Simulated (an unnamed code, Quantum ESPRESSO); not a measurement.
# AlIn (Fm-3m): faulty phonon inputs

Aim: a sound run on AlIn (Fm-3m), then inputs with one fault each.

Method: DFT PBE, scalar-relativistic, plane waves, JTH PAW pseudopotentials, in Quantum ESPRESSO 7.5.

The structure was built from a prototype and need not be the compound's stable phase.

## (1) The structure

Symmetry: Fm-3m, No. 225, cubic system. Conventional cell: a = 5.771 Å, b = 5.771 Å, c = 5.771 Å, α = 90.00°, β = 90.00°, γ = 90.00°. Nearest to Al lie 6 In at 2.89 Å. Nearest to In lie 6 Al at 2.89 Å. Farther neighbours are not listed.

## (2) Self-consistent run for the response

Perturbation theory inherits every error of the wavefunctions, so the threshold is set near the limit of the arithmetic. Occupations are smeared.

The input, scf.in:

```
&CONTROL
  calculation = 'scf'
  prefix      = 'x'
  outdir      = './tmp'
  pseudo_dir  = './pseudo'
  tprnfor     = .true.
  tstress     = .true.
/
&SYSTEM
  ibrav       = 2
  celldm(1)   = 10.90481
  nat         = 2
  ntyp        = 2
  ecutwfc     = 40.0
  ecutrho     = 200.0
  occupations = 'smearing'
  smearing    = 'mv'
  degauss     = 0.02
/
&ELECTRONS
  conv_thr         = 1.0d-12
  mixing_beta      = 0.7
  electron_maxstep = 100
/
ATOMIC_SPECIES
 Al     26.9815  Al.upf
 In    114.8180  In.upf
ATOMIC_POSITIONS crystal
 Al     0.500000000   0.500000000   0.500000000
 In     0.000000000   0.000000000   0.000000000
K_POINTS automatic
 12 12 12 0 0 0
```

Command:

```console
$ OMP_NUM_THREADS=1 mpirun -n 4 pw.x -nk 4 -in scf.in > scf.out
```

The log of the run:

```text
[banners, grids, parts of the stress and lines that vanish by symmetry left out]
Program PWSCF v.7.5
     file Al.upf: wavefunction(s)  3S 0S 3P 0P renormalized
     file In.upf: wavefunction(s)  0S 5P 0P 4D 0D renormalized
[...]
kinetic-energy cutoff     =      40.0000  Ry
     charge density cutoff     =     200.0000  Ry
     scf convergence threshold =      1.0E-12
[...]
Exchange-correlation= SLA PW PBX PBC
                           (   1   4   3   4   0   0   0)
[...]
48 Sym. Ops., with inversion, found
[...]
number of k points=    72  Marzari-Vanderbilt smearing, width (Ry)=  0.0200
[...]
End of self-consistent calculation
[...]
the Fermi energy is     7.4548 ev
!    total energy              =    -450.21798078 Ry
[...]
convergence has been achieved in  13 iterations
[...]
atom    1 type  1   force =     0.00000000    0.00000000   -0.00000000
     atom    2 type  2   force =    -0.00000000   -0.00000000   -0.00000000
     Total force =     0.000000     Total SCF correction =     0.000000
[...]
total   stress  (Ry/bohr**3)                   (kbar)     P=        1.50
[...]
XML data file, charge density, pseudopotentials, collected wavefunctions

   JOB DONE.
```

Elapsed: 6.7 s, on 4 MPI ranks of Arm Neoverse V2, shared host.

This step gave:

| Property | Result |
| --- | --- |
| volume per atom | 24.02 Å³ |
| pressure | 0.15 GPa |
| gap on the k-mesh | 0 eV |

The cell stands at 0.15 GPa, close enough for phonons.

## (3) Linear response at Γ

At q = 0 one unit cell holds all displacements; symmetry groups them into irreducible representations that are solved one by one. With smeared occupations no response to a homogeneous field can be asked.

The input, ph.in:

```
phonons
&INPUTPH
  prefix       = 'x'
  outdir       = './tmp'
  fildyn       = 'g.dyn'
  tr2_ph       = 1.0d-18
  alpha_mix(1) = 0.4
  nmix_ph      = 8
/
0.000000000 0.000000000 0.000000000
```

Command:

```console
$ OMP_NUM_THREADS=1 mpirun -n 4 ph.x -nk 4 -in ph.in > ph.out
```

The log of the run:

```text
[banners, grids, parts of the stress and lines that vanish by symmetry left out]
[banner, memory and clock lines left out]
Program PHONON v.7.5

     ./tmp/x.save/

     file Al.upf: wavefunction(s)  3S 0S 3P 0P renormalized
     file In.upf: wavefunction(s)  0S 5P 0P 4D 0D renormalized

     IMPORTANT: XC functional enforced from input :
     Exchange-correlation= PBE
                           (   1   4   3   4   0   0   0)
     Any further DFT definition will be discarded
     Please, verify this is what you really want

     G-vector sticks info

     Check: negative core charge=   -0.000006

     negative rho (up, down):  1.146E-03 0.000E+00
     Reading collected, re-writing distributed wavefunctions in ./tmp/

     Number and degeneracy of irreps per q-point
       N         xq(1)         xq(2)         xq(3)   N irreps
       1   0.000000000   0.000000000   0.000000000       2
        3   3

     Calculation of q =    0.0000000   0.0000000   0.0000000

     phonons

     bravais-lattice index     =            2
     lattice parameter (alat)  =      10.9048  a.u.
     unit-cell volume          =     324.1860 (a.u.)^3
     number of atoms/cell      =            2
     number of atomic types    =            2
     kinetic-energy cut-off    =      40.0000  Ry
     charge density cut-off    =     200.0000  Ry
     convergence threshold     =      1.0E-18
     beta                      =       0.4000
     number of iterations used =            8
     Exchange-correlation= PBE
                           (   1   4   3   4   0   0   0)

     celldm(1)=   10.90481  celldm(2)=    0.00000  celldm(3)=    0.00000
     celldm(4)=    0.00000  celldm(5)=    0.00000  celldm(6)=    0.00000

     crystal axes: (cart. coord. in units of alat)
               a(1) = ( -0.5000  0.0000  0.5000 )
               a(2) = (  0.0000  0.5000  0.5000 )
               a(3) = ( -0.5000  0.5000  0.0000 )

     reciprocal axes: (cart. coord. in units 2 pi/alat)
               b(1) = ( -1.0000 -1.0000  1.0000 )
               b(2) = (  1.0000  1.0000  1.0000 )
               b(3) = ( -1.0000  1.0000 -1.0000 )

     Atoms inside the unit cell:

     Cartesian axes

     site n.  atom      mass           positions (alat units)
        1  Al     26.9815   tau(    1) = (   -0.50000    0.50000    0.50000  )
        2  In    114.8180   tau(    2) = (    0.00000    0.00000    0.00000  )

     Computing dynamical matrix for
                    q = (   0.0000000   0.0000000   0.0000000 )

     49 Sym.Ops. (with q -> -q+G )

     G cutoff =  602.4298  (  15473 G-vectors)     FFT grid: ( 36, 36, 36)
     G cutoff =  481.9439  (  11017 G-vectors)  smooth grid: ( 32, 32, 32)

     number of k points=    72  Marzari-Vanderbilt smearing, width (Ry)=  0.0200
                       cart. coord. in units 2pi/alat
        k(    1) = (   0.0000000   0.0000000   0.0000000), wk =   0.0011574
        k(    2) = (  -0.0833333   0.0833333  -0.0833333), wk =   0.0092593
        k(    3) = (  -0.1666667   0.1666667  -0.1666667), wk =   0.0092593
        [... further k-points left out ...]

     PseudoPot. # 1 for Al read from file:
     ./pseudo/Al.upf
     Pseudo is Projector augmented-wave + core cor, Zval =  3.0
     Shape of augmentation charge: SINC**2
     Using radial grid of  982 points,  4 beta functions with:
                l(1) =   0
                l(2) =   0
                l(3) =   1
                l(4) =   1
     Q(r) pseudized with 0 coefficients

     PseudoPot. # 2 for In read from file:
     ./pseudo/In.upf
     Pseudo is Projector augmented-wave + core cor, Zval = 13.0
     Shape of augmentation charge: BESSEL
     Using radial grid of 1088 points,  6 beta functions with:
                l(1) =   0
                l(2) =   0
                l(3) =   1
                l(4) =   1
                l(5) =   2
                l(6) =   2
     Q(r) pseudized with 0 coefficients

     Mode symmetry, O_h (m-3m)  point group:

     Atomic displacements:
     There are    2 irreducible representations

     Representation     1      3 modes -  To be done

     Representation     2      3 modes -  To be done

     Alpha used in Ewald sum =   2.0000

     negative rho (up, down):  1.146E-03 0.000E+00

     Representation #   1 modes #   1   2   3

     Self-consistent Calculation
      thresh= 1.000E-02 alpha_mix =  0.400 |ddv_scf|^2 =  2.972E-06
      thresh= 1.724E-04 alpha_mix =  0.400 |ddv_scf|^2 =  2.815E-07
      thresh= 5.306E-05 alpha_mix =  0.400 |ddv_scf|^2 =  1.034E-08
      thresh= 1.017E-05 alpha_mix =  0.400 |ddv_scf|^2 =  1.973E-10
      thresh= 1.405E-06 alpha_mix =  0.400 |ddv_scf|^2 =  9.208E-12
      thresh= 3.034E-07 alpha_mix =  0.400 |ddv_scf|^2 =  2.156E-12
      thresh= 1.468E-07 alpha_mix =  0.400 |ddv_scf|^2 =  5.976E-15
      thresh= 7.730E-09 alpha_mix =  0.400 |ddv_scf|^2 =  1.806E-16
      thresh= 1.344E-09 alpha_mix =  0.400 |ddv_scf|^2 =  8.343E-18
      thresh= 2.888E-10 alpha_mix =  0.400 |ddv_scf|^2 =  6.421E-21

     End of self-consistent calculation

     Convergence has been achieved

     Representation #   2 modes #   4   5   6

     Self-consistent Calculation
      thresh= 1.000E-02 alpha_mix =  0.400 |ddv_scf|^2 =  5.732E-09
      thresh= 7.571E-06 alpha_mix =  0.400 |ddv_scf|^2 =  8.121E-10
      thresh= 2.850E-06 alpha_mix =  0.400 |ddv_scf|^2 =  1.063E-10
      thresh= 1.031E-06 alpha_mix =  0.400 |ddv_scf|^2 =  2.342E-13
      thresh= 4.839E-08 alpha_mix =  0.400 |ddv_scf|^2 =  4.427E-14
      thresh= 2.104E-08 alpha_mix =  0.400 |ddv_scf|^2 =  1.866E-16
      thresh= 1.366E-09 alpha_mix =  0.400 |ddv_scf|^2 =  6.631E-18
      thresh= 2.575E-10 alpha_mix =  0.400 |ddv_scf|^2 =  8.560E-19

     End of self-consistent calculation

     Convergence has been achieved

     Number of q in the star =    1
     List of q in the star:
          1   0.000000000   0.000000000   0.000000000

     Diagonalizing the dynamical matrix

     q = (    0.000000000   0.000000000   0.000000000 )

 **************************************************************************
     freq (    1) =      -0.015072 [THz] =      -0.502759 [cm-1]
     freq (    2) =      -0.015072 [THz] =      -0.502759 [cm-1]
     freq (    3) =      -0.015072 [THz] =      -0.502759 [cm-1]
     freq (    4) =       5.971695 [THz] =     199.194315 [cm-1]
     freq (    5) =       5.971695 [THz] =     199.194315 [cm-1]
     freq (    6) =       5.971695 [THz] =     199.194315 [cm-1]
 **************************************************************************

     Mode symmetry, O_h (m-3m)  point group:

     freq (   1-   3) =         -0.5  [cm-1]   --> T_1u G_15  G_4- I
     freq (   4-   6) =        199.2  [cm-1]   --> T_1u G_15  G_4- I
```

Wall time 62 s (4 MPI ranks).

Read from the output:

- largest acoustic frequency at the zone centre before the sum rule: -0.5 cm⁻¹
- highest optical zone-centre mode (no LO-TO term): 199.2 cm⁻¹
- lowest optical zone-centre mode: 199.2 cm⁻¹

The acoustic modes at Γ come out as far as 0.5 cm⁻¹ from zero, where they should vanish, a small numerical error.

## (4) Zone-centre response: electron-phonon sums without their files

A fault is put into the input on purpose.

It starts from a fresh copy of the ground state of step 2.

The input, ph.in:

```
phonons
&INPUTPH
  prefix          = 'x'
  outdir          = './tmp'
  fildyn          = 'b.dyn'
  tr2_ph          = 1.0d-18
  alpha_mix(1)    = 0.4
  nmix_ph         = 8
  electron_phonon = 'interpolated'
/
0.000000000 0.000000000 0.000000000
```

The log of the run:

```text
[banner, memory and clock lines left out]
Program PHONON v.7.5

     ./tmp/x.save/

     file Al.upf: wavefunction(s)  3S 0S 3P 0P renormalized
     file In.upf: wavefunction(s)  0S 5P 0P 4D 0D renormalized

     IMPORTANT: XC functional enforced from input :
     Exchange-correlation= PBE
                           (   1   4   3   4   0   0   0)
     Any further DFT definition will be discarded
     Please, verify this is what you really want

     G-vector sticks info

     Check: negative core charge=   -0.000006

     negative rho (up, down):  1.146E-03 0.000E+00
     Reading collected, re-writing distributed wavefunctions in ./tmp/

 %%%%%%%%%%%%%%%%%%%%%%%%%%%%%%%%%%%%%%%%%%%%%%%%%%%%%%%%%%%%%%%%%%%%%%%%%%%%%%
     Error in routine phq_readin (1):
     El-ph needs a DeltaVscf file
 %%%%%%%%%%%%%%%%%%%%%%%%%%%%%%%%%%%%%%%%%%%%%%%%%%%%%%%%%%%%%%%%%%%%%%%%%%%%%%

     stopping ...
[abort message of the MPI launcher left out]
[abort message of the MPI launcher left out]
```

It took 1.1 s on 4 MPI ranks.

The program refused the input: “Error in routine phq_readin (1)”.

The fault: electron-phonon sums without their files.

The sums need a metal and the stored change of the potential (fildvscf).

## (5) Results

- Electron-phonon sums without their files (ph.x): refused: Error in routine phq_readin (1)

An error message ends the chain for electron-phonon sums without their files.

[Host names and launcher messages were left out of these logs when they were recorded.]

[Logs are printed without paths, hosts, clocks, repeated set-up lines and the standing remarks that a program may print on its own settings, such as how far it seeks lower states.]

[Hosts, paths, dates, database ids (printed as entryN), source tags and the programs' standing remarks are cut or masked in the printed files.]
